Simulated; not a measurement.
# Phonons of ZnGeMo in the AlB2 type

The plan: relax ZnGeMo in the AlB2 type, check its phonons, and, if the lattice is stable, compute its Eliashberg function and ρ(T).

Calculated with an electronic-structure code; DFT PBE, scalar-relativistic, plane waves, PAW; PAW set soft_1.

The structure was built from a prototype and need not be the compound's stable phase.

### 1. The starting structure

It takes space group P-6m2 (No. 187, hexagonal). Conventional cell: a = 3.886 Å, b = 3.886 Å, c = 4.080 Å, α = 90.00°, β = 90.00°, γ = 120.00°. Nearest to Mo lie 6 Ge at 3.03 Å and 6 Zn at 3.03 Å. Ge has 3 Zn at 2.24 Å and 6 Mo at 3.03 Å nearest. Nearest to Zn lie 3 Ge at 2.24 Å and 6 Mo at 3.03 Å. Farther neighbours are not listed.

### 2. Relaxing cell and atoms

The structure is brought to rest under this functional.

File input.yaml:

```yaml
crystal:
  lattice:
    - [3.88582, 0.0, 0.0]
    - [-1.94291, 3.36521, 0.0]
    - [0.0, 0.0, 4.08011]
  atoms:
    - { symbol: Mo, position: [0.0, 0.0, 0.0] }
    - { symbol: Ge, position: [0.33333333, 0.66666667, 0.5] }
    - { symbol: Zn, position: [0.66666667, 0.33333333, 0.5] }
kpoints:
  mp_grid: { grid: [9, 9, 8] }
hamiltonian:
  xc: pbe
  pseudopotentials: { kind: paw, paw: { folder: soft_1 } }
scf:
  occupations: { method: gaussian, width: 0.1 }
output:
  forces: true
  stress: true
  eigenvalues: true
relax:
  adjacent_minimum: "off"
  f_tol: 0.005
  max_steps: 80
  cell: { stress_tol: 0.05 }
```

Command:

```
$ dft run input.yaml --threads 4 --pin off --max-ram 12288MiB --backend cpu --events-out ev --progress --plain --runs-dir out
```

Numbers of over 12 decimals in the logs are rounded to 6 here.

Output:

```text
Engine: dft, aarch64-unknown-linux-gnu
Pseudopotentials: kind: paw
Pseudopotential: Mo, paw, valence charge 14, recommended cutoff 420 eV (normal), soft_1/Mo.paw
Pseudopotential: Ge, paw, valence charge 14, recommended cutoff 420 eV (normal), soft_1/Ge.paw
Pseudopotential: Zn, paw, valence charge 12, recommended cutoff 420 eV (normal), soft_1/Zn.paw
Functional definition: PBE
  parameter kappa = 0.804
  parameter beta = 0.066725
  exchange = pbe_x(kappa = kappa, mu = beta*pi^2/3)
  correlation = pbe_c(beta = beta)
Crystal: 3 atoms, lattice volume = 53.354 Å³
Basis set: ecut = 420 eV, 1057 PW (Γ), exchange–correlation on 54×54×60 points (8 copies of the dense FFT grid, shifted against one another)
Bands: 24, of which v1, the nominal top of the filled ones, is band 20 counted from 1 (19 counted from 0)
Symmetry: 12 space group operations
Space group: P-6m2 (ITA 187), of the structure as read, at distance tolerance 3.8e-5 Å
k-points: 60 of 648 (time reversal used)
Non-local potential: Mo, projectors of the file, l = 0: 3, l = 1: 2, l = 2: 2, l = 3: 1
Non-local potential: Ge, projectors of the file, l = 0: 2, l = 1: 2, l = 2: 3, l = 3: 1
Non-local potential: Zn, projectors of the file, l = 0: 2, l = 1: 2, l = 2: 3, l = 3: 1
PAW form: soft (Blöchl's): semilocal exchange-correlation on the pseudo side does not see the compensation charge
PAW one-centre angular grid: Mo, 590 points (default); XC on 64 Gauss nodes
PAW one-centre angular grid: Ge, 590 points (default); XC on 64 Gauss nodes
PAW one-centre angular grid: Zn, 590 points (default); XC on 64 Gauss nodes
Initial density: superposition of atomic densities (chi_scale 0.1, normalization cell, long waves kept (reshape's long-wave potential 0.00 eV rms))
Initial wavefunctions: pseudopotential atomic-orbital guess
Functional: x = pbe(κ = 0.804, μ = 0.219515), c = pbe(β = 0.066725)
SCF iter   1: F=—  HF=-12569.447776 eV  |F-HF|=—  |Δ(HF+E_count)|=         —  Δρ=9.91e-2  dr2=1.13e1  ethr=3.10e-3  ⟨swp⟩=5.2  Hψ=6422  notcnv=0
preconditioner: auto → Kerker (q_TF=auto, 2.600 Å⁻¹)  [metal: Δε(μ)=0.012 eV  Ē_g=14.451 eV  σ=0.100 eV  W_gap=0.07  n_scr=20 (ndim 8)  ℏωp=28.8 eV  f_vac=0.000  D(μ)=3.07/eV (n_scr^D=22)]
SCF iter   2: F=—  HF=-12567.452918 eV  |F-HF|=—  |Δ(HF+E_count)|=    1.99e0  Δρ=2.53e-2  dr2=4.33e-1  ethr=3.10e-3  ⟨swp⟩=2.9  Hψ=3453  notcnv=0  defer=1
SCF iter   3: F=—  HF=-12567.401683 eV  |F-HF|=—  |Δ(HF+E_count)|=   5.12e-2  Δρ=1.22e-2  dr2=3.86e-2  ethr=1.08e-3  ⟨swp⟩=2.0  Hψ=2746  notcnv=0
SCF iter   4: F=—  HF=-12567.410374 eV  |F-HF|=—  |Δ(HF+E_count)|=   8.69e-3  Δρ=7.91e-3  dr2=2.00e-2  ethr=9.66e-5  ⟨swp⟩=2.0  Hψ=2297  notcnv=0
SCF iter   5: F=—  HF=-12567.407215 eV  |F-HF|=—  |Δ(HF+E_count)|=   3.16e-3  Δρ=1.78e-3  dr2=1.35e-3  ethr=5.00e-5  ⟨swp⟩=2.0  Hψ=2410  notcnv=0
SCF iter   6: F=—  HF=-12567.407057 eV  |F-HF|=—  |Δ(HF+E_count)|=   1.59e-4  Δρ=6.92e-4  dr2=1.81e-4  ethr=3.37e-6  ⟨swp⟩=2.0  Hψ=2364  notcnv=0
SCF iter   7: F=—  HF=-12567.407167 eV  |F-HF|=—  |Δ(HF+E_count)|=   1.10e-4  Δρ=3.69e-4  dr2=3.88e-5  ethr=4.53e-7  ⟨swp⟩=2.0  Hψ=2652  notcnv=0
SCF iter   8: F=—  HF=-12567.407158 eV  |F-HF|=—  |Δ(HF+E_count)|=   8.36e-6  Δρ=1.10e-4  dr2=1.22e-5  ethr=9.69e-8  ⟨swp⟩=2.0  Hψ=2072  notcnv=0
SCF iter   9: F=—  HF=-12567.407156 eV  |F-HF|=—  |Δ(HF+E_count)|=   1.85e-6  Δρ=2.07e-5  dr2=1.28e-7  ethr=3.04e-8  ⟨swp⟩=2.3  Hψ=1960  notcnv=0
SCF iter  10: F=-12567.407156 eV  HF=-12567.407156 eV  |F-HF|=2.80e-9  |Δ(HF+E_count)|=   5.29e-8  Δρ=5.59e-6  dr2=1.24e-8  ethr=2.50e-10  ⟨swp⟩=4.5  Hψ=4897  notcnv=0
SCF 1 converged in 10 iterations: F = -12567.407156 eV  dr2 = 1.24e-8
  greatest PAW one-centre occupation: 0.998 electrons in one spin orbital (limit 2), on the Mo atom at site 0 (counted from 0), in its partial waves of l = 0
relax step   1: F+E_penalty+E_count = -12567.40715645 eV  Δ(F+E_penalty+E_count) = +0.000e0 eV  max|allowed force component| = 1.295e-16 eV/Å  Δτ_max = 0.0000 Å  P = -6.246 GPa  Ω = 53.354 Å³  (10 SCF iters, dr2 threshold 1.00e-7 eV, accepted)
Crystal: 3 atoms, lattice volume = 51.184 Å³
Basis set: ecut = 420 eV, 1033 PW (Γ), exchange–correlation on 54×54×60 points (8 copies of the dense FFT grid, shifted against one another)
Initial density: handed on by an earlier stage of this run
Initial wavefunctions: those handed on with the density
iter 1 solved again at ethr=3.73e-5 eV; its pass at ethr=3.10e-3 eV (dr2=1.49e-2 eV) is discarded
SCF iter   1: F=—  HF=-12567.783914 eV  |F-HF|=—  |Δ(HF+E_count)|=         —  Δρ=7.00e-3  dr2=1.39e-2  ethr=3.73e-5  ⟨swp⟩=1.9  Hψ=8277  notcnv=0
preconditioner: auto → Kerker (q_TF=auto, 2.618 Å⁻¹)  [metal: Δε(μ)=0.015 eV  Ē_g=13.587 eV  σ=0.100 eV  W_gap=0.08  n_scr=20 (ndim 8)  ℏωp=29.4 eV  f_vac=0.000  D(μ)=4.07/eV (n_scr^D=58)]
SCF iter   2: F=—  HF=-12567.781583 eV  |F-HF|=—  |Δ(HF+E_count)|=   2.33e-3  Δρ=2.70e-3  dr2=1.93e-3  ethr=3.48e-5  ⟨swp⟩=1.1  Hψ=1446  notcnv=0
SCF iter   3: F=—  HF=-12567.781580 eV  |F-HF|=—  |Δ(HF+E_count)|=   3.48e-6  Δρ=1.09e-3  dr2=4.52e-4  ethr=4.82e-6  ⟨swp⟩=2.0  Hψ=1846  notcnv=0
SCF iter   4: F=—  HF=-12567.781582 eV  |F-HF|=—  |Δ(HF+E_count)|=   1.96e-6  Δρ=7.58e-4  dr2=1.36e-4  ethr=1.13e-6  ⟨swp⟩=2.0  Hψ=2012  notcnv=0
SCF iter   5: F=—  HF=-12567.781548 eV  |F-HF|=—  |Δ(HF+E_count)|=   3.34e-5  Δρ=1.70e-4  dr2=6.43e-6  ethr=3.40e-7  ⟨swp⟩=2.0  Hψ=1937  notcnv=0
SCF iter   6: F=—  HF=-12567.781549 eV  |F-HF|=—  |Δ(HF+E_count)|=   2.81e-7  Δρ=3.36e-5  dr2=7.62e-7  ethr=1.61e-8  ⟨swp⟩=2.0  Hψ=2368  notcnv=0
SCF iter   7: F=-12567.781549 eV  HF=-12567.781549 eV  |F-HF|=6.60e-8  |Δ(HF+E_count)|=   8.11e-8  Δρ=1.61e-5  dr2=9.17e-8  ethr=7.50e-10  ⟨swp⟩=5.7  Hψ=6484  notcnv=0
SCF 2 converged in 7 iterations: F = -12567.781549 eV  dr2 = 9.17e-8
relax step   2: F+E_penalty+E_count = -12567.78154853 eV  Δ(F+E_penalty+E_count) = -3.744e-1 eV  max|allowed force component| = 2.806e-16 eV/Å  Δτ_max = 0.0000 Å  P = -4.532 GPa  Ω = 51.184 Å³  energy of the carried Pulay correction = +7.777e-4 eV  (7 SCF iters, dr2 threshold 3.00e-7 eV, accepted)
Crystal: 3 atoms, lattice volume = 49.588 Å³
Basis set: ecut = 420 eV, 961 PW (Γ), exchange–correlation on 54×54×60 points (8 copies of the dense FFT grid, shifted against one another)
iter 1 solved again at ethr=1.08e-4 eV; its pass at ethr=3.10e-3 eV (dr2=4.32e-2 eV) is discarded
SCF iter   1: F=—  HF=-12568.161075 eV  |F-HF|=—  |Δ(HF+E_count)|=         —  Δρ=1.01e-2  dr2=4.30e-2  ethr=1.08e-4  ⟨swp⟩=1.0  Hψ=9136  notcnv=0
[...]
relax step   4: F+E_penalty+E_count = -12568.49042229 eV  Δ(F+E_penalty+E_count) = -3.371e-1 eV  max|allowed force component| = 3.978e-16 eV/Å  Δτ_max = 0.0000 Å  P = -2.362 GPa  Ω = 47.795 Å³  energy of the carried Pulay correction = +2.063e-3 eV  (8 SCF iters, dr2 threshold 3.00e-7 eV, accepted)
relax step   5: F+E_penalty+E_count = -12568.75028876 eV  Δ(F+E_penalty+E_count) = -2.599e-1 eV  max|allowed force component| = 1.172e-16 eV/Å  Δτ_max = 0.0000 Å  P = -0.580 GPa  Ω = 46.250 Å³  energy of the carried Pulay correction = +2.678e-3 eV  (8 SCF iters, dr2 threshold 3.00e-7 eV, accepted)
relax step   6: F+E_penalty+E_count = -12568.97121585 eV  Δ(F+E_penalty+E_count) = -2.209e-1 eV  max|allowed force component| = 8.327e-17 eV/Å  Δτ_max = 0.0000 Å  P = +0.280 GPa  Ω = 45.188 Å³  energy of the carried Pulay correction = +3.116e-3 eV  (6 SCF iters, dr2 threshold 3.00e-7 eV, accepted)
relax step   7: F+E_penalty+E_count = -12569.17327724 eV  Δ(F+E_penalty+E_count) = -2.021e-1 eV  max|allowed force component| = 2.930e-17 eV/Å  Δτ_max = 0.0000 Å  P = +2.269 GPa  Ω = 44.258 Å³  energy of the carried Pulay correction = +3.507e-3 eV  (7 SCF iters, dr2 threshold 3.00e-7 eV, accepted)
relax step   8: F+E_penalty+E_count = -12569.35815681 eV  Δ(F+E_penalty+E_count) = -1.849e-1 eV  max|allowed force component| = 1.850e-17 eV/Å  Δτ_max = 0.0000 Å  P = +5.892 GPa  Ω = 43.327 Å³  energy of the carried Pulay correction = +3.907e-3 eV  (6 SCF iters, dr2 threshold 3.00e-7 eV, accepted)
relax step   9: F+E_penalty+E_count = -12569.33153188 eV  Δ(F+E_penalty+E_count) = +2.662e-2 eV  max|allowed force component| = 2.930e-17 eV/Å  Δτ_max = 0.0000 Å  P = -7.277 GPa  Ω = 47.507 Å³  energy of the carried Pulay correction = +2.215e-3 eV  (6 SCF iters, dr2 threshold 3.00e-7 eV, rejected (line search))
relax step  10: F+E_penalty+E_count = -12569.39449894 eV  Δ(F+E_penalty+E_count) = -3.634e-2 eV  max|allowed force component| = 1.542e-17 eV/Å  Δτ_max = 0.0000 Å  P = +0.154 GPa  Ω = 44.945 Å³  energy of the carried Pulay correction = +3.236e-3 eV  (9 SCF iters, accepted)
relax step  11: F+E_penalty+E_count = -12569.39478654 eV  Δ(F+E_penalty+E_count) = -2.876e-4 eV  max|allowed force component| = 4.472e-17 eV/Å  Δτ_max = 0.0000 Å  P = -0.058 GPa  Ω = 44.981 Å³  energy of the carried Pulay correction = +3.221e-3 eV  (6 SCF iters, dr2 threshold 3.00e-7 eV, accepted)
relax step  12: F+E_penalty+E_count = -12569.39480070 eV  Δ(F+E_penalty+E_count) = -1.416e-5 eV  max|allowed force component| = 4.780e-17 eV/Å  Δτ_max = 0.0000 Å  P = +0.000 GPa  Ω = 44.967 Å³  energy of the carried Pulay correction = +3.227e-3 eV  (6 SCF iters, dr2 threshold 4.83e-8 eV, accepted)
relax step  13: F+E_penalty+E_count = -12569.40411467 eV  Δ(F+E_penalty+E_count) = -9.314e-3 eV  max|allowed force component| = 5.089e-17 eV/Å  Δτ_max = 0.0000 Å  P = +0.396 GPa  Ω = 44.967 Å³  stress off target by 6.19e-1 GPa  SCF on the basis re-selected at this cell (its energy is not comparable with the rows above)  (7 SCF iters)
relax step  14: F+E_penalty+E_count = -12569.40446025 eV  Δ(F+E_penalty+E_count) = -3.456e-4 eV  max|allowed force component| = 2.467e-17 eV/Å  Δτ_max = 0.0000 Å  P = +0.042 GPa  Ω = 45.100 Å³  energy of the carried Pulay correction = -7.000e-5 eV  (6 SCF iters, dr2 threshold 3.00e-7 eV, accepted)
relax step  15: F+E_penalty+E_count = -12569.40445628 eV  Δ(F+E_penalty+E_count) = +3.967e-6 eV  max|allowed force component| = 2.621e-17 eV/Å  Δτ_max = 0.0000 Å  P = +0.001 GPa  Ω = 45.115 Å³  energy of the carried Pulay correction = -7.806e-5 eV  (6 SCF iters, dr2 threshold 9.70e-9 eV, accepted)
iter 1 solved again at ethr=2.57e-7 eV; its pass at ethr=3.10e-3 eV (dr2=1.03e-4 eV) is discarded
SCF iter   1: F=—  HF=-12569.404501 eV  |F-HF|=—  |Δ(HF+E_count)|=         —  Δρ=1.07e-4  dr2=1.21e-7  ethr=2.57e-7  ⟨swp⟩=2.8  Hψ=9927  notcnv=0
SCF iter   2: F=—  HF=-12569.404535 eV  |F-HF|=—  |Δ(HF+E_count)|=   3.44e-5  Δρ=5.41e-5  dr2=4.84e-8  ethr=3.03e-10  ⟨swp⟩=2.1  Hψ=2329  notcnv=0
SCF iter   3: F=—  HF=-12569.404539 eV  |F-HF|=—  |Δ(HF+E_count)|=   3.25e-6  Δρ=1.12e-5  dr2=2.93e-8  ethr=1.21e-10  ⟨swp⟩=2.0  Hψ=2052  notcnv=0
SCF iter   4: F=—  HF=-12569.404539 eV  |F-HF|=—  |Δ(HF+E_count)|=   1.70e-8  Δρ=1.36e-6  dr2=9.63e-11  ethr=7.34e-11  ⟨swp⟩=2.0  Hψ=1988  notcnv=0
iter 5 did not close the SCF: its close was put off for the readings that it lacked (scf_convergence_deferred on its scf_iter line)
SCF iter   5: F=-12569.404539 eV  HF=-12569.404539 eV  |F-HF|=2.91e-11  |Δ(HF+E_count)|=   1.98e-9  Δρ=1.98e-7  dr2=9.01e-12  ethr=1.00e-12  ⟨swp⟩=2.0  Hψ=1647  notcnv=0
SCF iter   6: F=-12569.404539 eV  HF=-12569.404539 eV  |F-HF|=0.00e0  |Δ(HF+E_count)|=  2.91e-11  Δρ=4.40e-8  dr2=3.63e-13  ethr=1.00e-12  ⟨swp⟩=4.3  Hψ=6270  notcnv=0
SCF 16 converged in 6 iterations: F = -12569.404539 eV  dr2 = 3.63e-13
relax step  16: F+E_penalty+E_count = -12569.40453875 eV  Δ(F+E_penalty+E_count) = -8.247e-5 eV  max|allowed force component| = 3.007e-17 eV/Å  Δτ_max = 0.0000 Å  P = +0.000 GPa  Ω = 45.115 Å³  stress off target by 4.79e-4 GPa  SCF on the basis re-selected at this cell (its energy is not comparable with the rows above)  (6 SCF iters)
basis re-selected at this cell: Δ(F+E_penalty+E_count) = -8.247e-5 eV, ΔP = -0.000 GPa vs the last step (what re-selecting the basis moved, of the pressure what is left beyond the Pulay correction that the steps carried, after the strain that the cell walked since its last selection, with what the two solves' SCF thresholds leave and, on support functions, any second-order correction that the steps lacked; it is no m [...]
SCF converged after 6 iterations
Free energy (F): -12569.404539 eV
Harris-Foulkes:  -12569.404539 eV  (|F-HF|=0.00e0)
Internal energy: -12569.397597 eV  (E = F + TS)
E sigma→0 (E₀):  -12569.401068 eV
Entropy (-TS):   -0.006942 eV (-2.314 meV/atom)
Fermi energy:    16.054962 eV
--- Per-component energies (eV) ---
  E_band       = -67.113331
  E_kinetic    = 664.225253
  E_local      = -4233.475654  (includes V_loc(G=0)·N_el)
  E_nonlocal   = 1185.595052
  E_hartree    = 1762.132497
  E_xc         = -326.968238
  E_vxc        = -336.930426  (∫ρ·V_xc dr)
  E_paw        = -7122.762383  (= ΣΔE_a)
  E_vpaw       = -870.792365  (= ΣTr[D̂ρ^β])
  E_aug_tail   = -0.000184  (compensation charges beyond the density's cutoff)
  E_ewald      = -4498.143939
  E_smearing   = -0.006942  (= −TS)
  E_closure    = -0.000000  (closes the sum)
  Σ components = -12569.404539   (vs F -12569.404539, Δ=0.00e0)
--- Forces (eV/Å), atoms counted from 1 ---
  atom   1  Mo    -0.00000000    -0.00000000    -0.00000000
  atom   2  Ge     0.00000000    -0.00000000    -0.00000000
  atom   3  Zn    -0.00000000    -0.00000000     0.00000000
  max |Σ_I F_I| component: 7.86e-17 eV/Å
--- Stress (GPa, compression-positive) ---
        0.000284      -0.000000      -0.000000
       -0.000000       0.000284      -0.000000
       -0.000000      -0.000000       0.000479
  P = ⅓ Tr σ = 0.0003 GPa (0.003 kbar)
--- Band table (eV; the first three rows and the last of 60) ---
  k-point 0: bands = [... 16 lower, 11.6374, 12.4853, 13.7944, 17.3708, 17.3708, 17.8656, 17.8656, 20.3082]
  k-point 1: bands = [... 16 lower, 11.9764, 13.1152, 14.0538, 15.9354, 15.9354, 19.2048, 19.2048, 20.3035]
  k-point 2: bands = [... 16 lower, 12.9009, 14.1865, 14.4938, 14.4938, 14.7231, 17.8697, 19.4159, 19.4159]
  k-point 59: bands = [... 16 lower, 11.4932, 13.9254, 14.2296, 15.7980, 16.3782, 17.2691, 17.3147, 18.1482]
--- Relaxed structure (14 steps of the walk, 13 accepted, 2 SCFs on fresh bases) ---
  F+E_penalty+E_count = -12569.40453875 eV   max|allowed force component| = 3.007e-17 eV/Å   (the final SCF, on the basis selected at the relaxed cell)
  cell:  # Å, volume = 45.1149 Å³
    - [4.419533, 0, 0.0]
    - [-2.209767, 3.827428, 0.0]
    - [0.0, 0.0, 2.667085]
  atoms:
    - { symbol: Mo, position: [0, 0, 0.0] }
    - { symbol: Ge, position: [0.333333, 0.666667, 0.500000] }
    - { symbol: Zn, position: [0.666667, 0.333333, 0.500000] }
```

Wall time 59 s (4 threads of Arm Neoverse V1, shared host); peak memory 0.41 GiB.

Step by step:

| step | energy less that of the first step (eV) | largest force component (eV/Å) | pressure (GPa) | volume (Å³) |
| --- | --- | --- | --- | --- |
| 1 | 0.0000 | 0.0000 | -6.25 | 53.35 |
| 2 | -0.3744 | 0.0000 | -4.53 | 51.18 |
| 3 | -0.7462 | 0.0000 | -3.94 | 49.59 |
| 4 | -1.0833 | 0.0000 | -2.36 | 47.80 |
| 5 | -1.3431 | 0.0000 | -0.58 | 46.25 |
| 6 | -1.5641 | 0.0000 | 0.28 | 45.19 |
| 7 | -1.7661 | 0.0000 | 2.27 | 44.26 |
| 8 | -1.9510 | 0.0000 | 5.89 | 43.33 |
| 9 | -1.9244 | 0.0000 | -7.28 | 47.51 |
| 10 | -1.9873 | 0.0000 | 0.15 | 44.95 |
| 11 | -1.9876 | 0.0000 | -0.06 | 44.98 |
| 12 | -1.9876 | 0.0000 | 0.00 | 44.97 |
| 13* | -1.9970 | 0.0000 | 0.40 | 44.97 |
| 14 | -1.9973 | 0.0000 | 0.04 | 45.10 |
| 15 | -1.9973 | 0.0000 | 0.00 | 45.11 |
| 16* | -1.9974 | 0.0000 | 0.00 | 45.11 |

Relaxation steps marked * repeat the geometry before them on a plane-wave basis chosen anew for their cell, so energy and pressure can jump there. Relaxation step 9 was tried and not accepted.

Forces are held to the 12 operations that the run works with; a distortion that breaks them can't arise in this run.

| cell as run | before | after | change |
| --- | --- | --- | --- |
| a (Å) | 3.886 | 4.420 | +13.7 % |
| b (Å) | 3.886 | 4.420 | +13.7 % |
| c (Å) | 4.080 | 2.667 | -34.6 % |
| volume (Å³/atom) | 17.78 | 15.04 | -15.4 % |

The relaxed structure:

```
Mo Ge Zn
1.0
     4.41953    0.00000    0.00000
    -2.20977    3.82743    0.00000
     0.00000    0.00000    2.66708
Mo Ge Zn
1 1 1
Direct
  0.00000 0.00000 0.00000
  0.33333 0.66667 0.50000
  0.66667 0.33333 0.50000
```

This step gave:

* pressure: 3.49e-4 GPa
* volume per atom: 15.04 Å³/atom
* metallic on mesh: yes
* gap on the k-mesh: 0 eV

The largest force is now zero by symmetry and the largest stress component 4.8e-4 GPa.

### 3. Relaxation

The cell moved far, so the relaxation is started again from the new cell to confirm it.

input.yaml, the sections that differ from step 2:

```yaml
crystal:
  lattice:
    - [4.4195330335, 0.0, 0.0]
    - [-2.2097665168, 3.8274278799, 0.0]
    - [0.0, 0.0, 2.667084991]
  atoms:
    - { symbol: Mo, position: [0.0, 0.0, 0.0] }
    - { symbol: Ge, position: [0.3333333333, 0.6666666667, 0.5] }
    - { symbol: Zn, position: [0.6666666667, 0.3333333333, 0.5] }
kpoints:
  mp_grid: { grid: [9, 9, 12] }
# hamiltonian, scf, output, relax: as in step 2
```

Output:

```text
[the first part of the log is left out]
  E_vxc        = -336.910948  (∫ρ·V_xc dr)
  E_paw        = -7122.544225  (= ΣΔE_a)
  E_vpaw       = -870.411208  (= ΣTr[D̂ρ^β])
  E_aug_tail   = -0.000186  (compensation charges beyond the density's cutoff)
  E_ewald      = -4494.308437
  E_smearing   = -0.012291  (= −TS)
  E_closure    = -0.000000  (closes the sum)
  Σ components = -12569.394645   (vs F -12569.394645, Δ=0.00e0)
[...]
--- Stress (GPa, compression-positive) ---
       -0.001068      -0.000000       0.000000
       -0.000000      -0.001068       0.000000
        0.000000       0.000000      -0.000019
  P = ⅓ Tr σ = -0.0007 GPa (-0.007 kbar)
--- Band table (eV; the first three rows and the last of 84) ---
[...]
--- Relaxed structure (5 steps of the walk, 5 accepted, 1 SCFs on fresh bases) ---
[...]
cell:  # Å, volume = 45.2313 Å³
    - [4.431438, 2.8945320116516222e-11, 0.0]
    - [-2.215719, 3.837738, 0.0]
    - [0.0, 0.0, 2.659615]
  atoms:
    - { symbol: Mo, position: [0, 0, 0.0] }
    - { symbol: Ge, position: [0.333333, 0.666667, 0.500000] }
    - { symbol: Zn, position: [0.666667, 0.333333, 0.500000] }
```

Elapsed: 21 s, on 4 threads; peak memory 0.41 GiB.

The steps of the relaxation:

| step | energy less that of the first step (eV) | largest force component (eV/Å) | pressure (GPa) | volume (Å³) |
| --- | --- | --- | --- | --- |
| 1 | 0.0000 | 0.0000 | 0.20 | 45.11 |
| 2 | -0.0004 | 0.0000 | 0.03 | 45.20 |
| 3 | -0.0004 | 0.0000 | 0.09 | 45.21 |
| 4 | -0.0004 | 0.0000 | -0.05 | 45.25 |
| 5 | -0.0004 | 0.0000 | 0.00 | 45.23 |
| 6 | -0.0005 | 0.0000 | 0.00 | 45.23 |

The log counts 1 steps on a newly chosen plane-wave basis, not all of them marked here; energy and pressure can jump at such steps.

| conventional cell, symmetrised | before | after | change |
| --- | --- | --- | --- |
| a (Å) | 4.420 | 4.431 | +0.3 % |
| b (Å) | 4.420 | 4.431 | +0.3 % |
| c (Å) | 2.667 | 2.660 | -0.3 % |
| volume (Å³/atom) | 15.04 | 15.08 | +0.3 % |

Final coordinates:

```xyz
3
Lattice="4.4314 0.0000 0.0000 -2.2157 3.8377 0.0000 0.0000 0.0000 2.6596" Properties=species:S:1:pos:R:3 pbc="T T T"
Mo    0.0000    0.0000    0.0000
Ge    0.0000    2.5585    1.3298
Zn    2.2157    1.2792    1.3298
```

This step gave:

```yaml
pressure: -7.18e-4 GPa
volume_per_atom: 15.08 Å³/atom
```

The largest force is now zero by symmetry and the largest stress component 0.0011 GPa.

[end of part 1 of 3]

[Logs are printed without paths, hosts, clocks, repeated set-up lines and the standing remarks that a program may print on its own settings, such as how far it seeks lower states.]

[Hosts, paths, dates, database ids (printed as entryN), source tags and the programs' standing remarks are cut or masked in the printed files.]
